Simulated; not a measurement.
# Simulated STM of Re(0001)-(2x1)-Au surface alloy, part 3 of 3

What would an STM show on Re(0001)-(2x1)-Au surface alloy at several biases?

Plane-wave DFT, PBE-D3(BJ), built-in PAW (the session's first sound run).

So far, work function, upper face (eV): step 2 (relaxing the slab) 5.05; step 3 (images and spectra) 5.05.

## Step 4: A changed input

Level of this step: plane-wave DFT, PBE-D3(BJ), built-in PAW; Tersoff-Hamann images.

A run with a changed input: it repeats the earlier run that gave the images with kpoints.mp_grid.grid from [12, 24, 1] to [3, 6, 1]; its output block differs too.

input.yaml reads:

```yaml
crystal:
  lattice:
    - [5.52, 0.0, 0.0]
    - [1.38, 2.3902301144, 0.0]
    - [0.0, 0.0, 23.9861]
  atoms:
    - { symbol: Re, position: [0.33333333, 0.66666667, 0.3543719071] }
    - { symbol: Re, position: [0.83333333, 0.66666667, 0.3543719071] }
    - { symbol: Re, position: [0.0, 0.0, 0.4472882211] }
    - { symbol: Re, position: [0.5, 0.0, 0.4472882211] }
    - { symbol: Re, position: [0.3369005122, 0.6630310532, 0.5398216916] }
    - { symbol: Re, position: [0.8296273561, 0.6702000717, 0.5402290806] }
    - { symbol: Re, position: [0.0043192934, -0.0039790642, 0.6257574802] }
    - { symbol: Au, position: [0.5022530995, -0.0023810176, 0.640577242] }
kpoints:
  mp_grid: { grid: [3, 6, 1] }
hamiltonian:
  xc: pbe
  dispersion: d3bj
scf:
  occupations: { method: fermi_dirac, width: 0.05 }
  convergence: { dr2_threshold: 1.0e-09 }
  n_extra_bands: 18
efield:
  axis: 3
  dipole_correction: true
  ramp_position: 0.97
  ramp_width: 0.06
output:
  band_densities: [{ e_range: [-0.7, 0] }, { e_range: [0, 0.7] }]
  write_potential: true
  write_density: true
  volumetric_format: npy
```

Launch:

```console
$ dft run input.yaml --threads 4 --pin off --max-ram 6144MiB --backend cpu --events-out ev --progress --plain --runs-dir out
```

Numbers of over 12 decimals in the logs are rounded to 6 here.

The program printed:

```text
[...]
Crystal: 8 atoms, lattice volume = 316.474 Å³
Basis set: ecut = 420 eV, 6179 PW (Γ)
Bands: 80, of which v1, the nominal top of the filled ones, is band 62 counted from 1 (61 counted from 0)
Symmetry: 1 space group operations
[...]
k-points: 10 of 18 (time reversal used)
[...]
SCF iter   1: F=—  HF=-89225.379827 eV  |F-HF|=—  |Δ(HF+E_count)|=         —  Δρ=9.42e-3  dr2=3.85e0  ethr=1.77e-3  p=-0.003 e·Å  D=-1.48e-3 V/Å  ΔV_dip=0.04 eV  dr2_dipole=1.38e0  V_vac-E_F(+/−)=5.00/4.97 eV  ⟨swp⟩=7.9  Hψ=3556  notcnv=0  defer=34
[...]
SCF iter  11: F=-89225.299607 eV  HF=-89225.299607 eV  |F-HF|=4.22e-10  |Δ(HF+E_count)|=   2.36e-9  Δρ=2.88e-7  dr2=8.88e-10  ethr=1.00e-12  p=0.000 e·Å  D=2.07e-4 V/Å  ΔV_dip=-0.00 eV  dr2_dipole=4.30e-11  V_vac-E_F(+/−)=4.97/4.98 eV  ⟨swp⟩=13.7  Hψ=2756  notcnv=0
SCF 1 converged in 11 iterations: F = -89225.299607 eV  dr2 = 8.88e-10
[...]
SCF converged after 11 iterations
Free energy (F): -89225.299607 eV
[...]
Internal energy: -89225.245165 eV  (E = F + TS)
E sigma→0 (E₀):  -89225.272386 eV
Entropy (-TS):   -0.054441 eV (-6.805 meV/atom)
Fermi energy:    5.971189 eV
Dipole field:    D = 0.000214 V/Å  (p = 0.000374 e·Å, saw-weighted, corrected)
Work function:   Φ+ = 4.9706 eV   Φ− = 4.9757 eV
[...]
--- Band table (eV; the first three rows and the last of 10) ---
  k-point 0: bands = [... 58 lower, 5.1057, 5.3753, 5.4588, 5.8111, 6.1536, 6.3991, 6.6904, 6.9834, ... 14 higher]
  k-point 1: bands = [... 58 lower, 5.0007, 5.2301, 5.3121, 5.3962, 5.4683, 5.9014, 6.1157, 6.4161, ... 14 higher]
  k-point 2: bands = [... 58 lower, 5.3459, 5.4244, 5.7101, 6.1377, 6.6030, 6.8959, 7.3697, 7.4185, ... 14 higher]
  k-point 9: bands = [... 58 lower, 5.0299, 5.1936, 5.3815, 5.5826, 6.0325, 6.1730, 6.3258, 6.5366, ... 14 higher]
--- Band densities, each state counted as filled ---
  window                                       electrons  max residual (eV)  cut levels
  e_range: [-0.7, 0]                            5.777778             2.7e-6           0
  e_range: [0, 0.7]                             5.111111             2.3e-4           0
```

It took 8 s on 4 threads of Arm Neoverse V2, shared host; peak memory 0.89 GiB; 31 s of CPU time.

| quantity | this run | earlier run | difference |
| --- | --- | --- | --- |
| work function, upper face (eV) | 4.971 | 5.049 | -0.078 |
| dipole along the normal (e·Å) | 3.74e-4 | -0.001152 | 0.0015 |
| decay constant at -0.7 V (Å⁻¹) | 1.215 | 1.209 | 0.0056 |
| corrugation at -0.7 V, setpoint from 2.5 Å (Å) | 0.3950 | 0.4392 | -0.044 |
| decay constant at +0.7 V (Å⁻¹) | 1.137 | 1.145 | -0.0077 |
| corrugation at +0.7 V, setpoint from 2.5 Å (Å) | 0.1697 | 0.2304 | -0.061 |

What moves beyond 0.01 in its unit (for the dipole 0.5 % and 5e-5 e·Å, for corrugations under 0.1 Å a tenth of their size): dipole along the normal (+0.00153 e·Å), work function, upper face (-0.0784 eV), corrugation at +0.7 V, setpoint from 2.5 Å (-0.0607 Å) and corrugation at -0.7 V, setpoint from 2.5 Å (-0.0442 Å).

The change shows in the results, which are not taken further.

## Step 5: A changed input

An input spoilt on purpose, to show how the run answers: it repeats the earlier run that gave the images with efield.axis from 3 to 0, and scf.max_iter set to 100; its output block differs too.

Changes to input.yaml since step 4:

```diff
@@ -15,3 +15,3 @@
 kpoints:
-  mp_grid: { grid: [3, 6, 1] }
+  mp_grid: { grid: [12, 24, 1] }
 hamiltonian:
@@ -23,4 +23,5 @@
   n_extra_bands: 18
+  max_iter: 100
 efield:
-  axis: 3
+  axis: 0
   dipole_correction: true
```

The program printed:

```text
Error: invalid value for `efield.axis`: must be in [1, 3]; got 0
```

The job ended after 0.02 s (4 threads; peak memory 0.03 GiB).

The program refused the input before any cycle.

The program's message: “Error: invalid value for `efield.axis`: must be in [1, 3]; got 0”

The fault put into the input: an axis of 0, outside the range 1 to 3.

## Step 6: Summary of results

```
work function                                                         : 5.05 eV
filled states, sample bias -0.2 V, setpoint the mean density at 2.5 Å : corrugation 0.48 Å, highest over Au
filled states, sample bias -0.2 V, setpoint the mean density at 4 Å   : corrugation 0.25 Å, highest over Au
filled states, sample bias -0.7 V, setpoint the mean density at 2.5 Å : corrugation 0.44 Å, highest over Au
filled states, sample bias -0.7 V, setpoint the mean density at 4 Å   : corrugation 0.23 Å, highest over Au
filled states, sample bias -1.5 V, setpoint the mean density at 2.5 Å : corrugation 0.39 Å, highest over Au
filled states, sample bias -1.5 V, setpoint the mean density at 4 Å   : corrugation 0.22 Å, highest over Au
empty states, sample bias +0.2 V, setpoint the mean density at 2.5 Å  : corrugation 0.38 Å, highest over Au
empty states, sample bias +0.2 V, setpoint the mean density at 4 Å    : corrugation 0.16 Å, highest over Au
empty states, sample bias +0.7 V, setpoint the mean density at 2.5 Å  : corrugation 0.23 Å, highest over Au
empty states, sample bias +0.7 V, setpoint the mean density at 4 Å    : corrugation 0.069 Å, highest over Au
empty states, sample bias +1.5 V, setpoint the mean density at 2.5 Å  : corrugation 0.48 Å, highest over Re
empty states, sample bias +1.5 V, setpoint the mean density at 4 Å    : corrugation 0.27 Å, highest over Re
```

In words: The bright spots lie over Au in the filled states and over Au or, by bias and height, over Re in the empty states, with corrugations from 0.069 to 0.48 Å. Between 3 and 5 Å the density falls as exp(−2κz) with κ from 1.13 to 1.24 Å⁻¹, so the current drops by a factor of 9.5 to 12 per ångström. The Tersoff-Hamann model takes an s-wave tip and leaves out forces between tip and sample. Images nearer than 3 Å are at the edge of what it can describe. The in-plane cell was held at the value typed in, not relaxed. Spin-orbit coupling is left out, which matters for the bands of elements this heavy.

[Logs are printed without paths, hosts, clocks, repeated set-up lines and the standing remarks that a program may print on its own settings, such as how far it seeks lower states.]

[Hosts, paths, dates, database ids (printed as entryN), source tags and the programs' standing remarks are cut or masked in the printed files.]
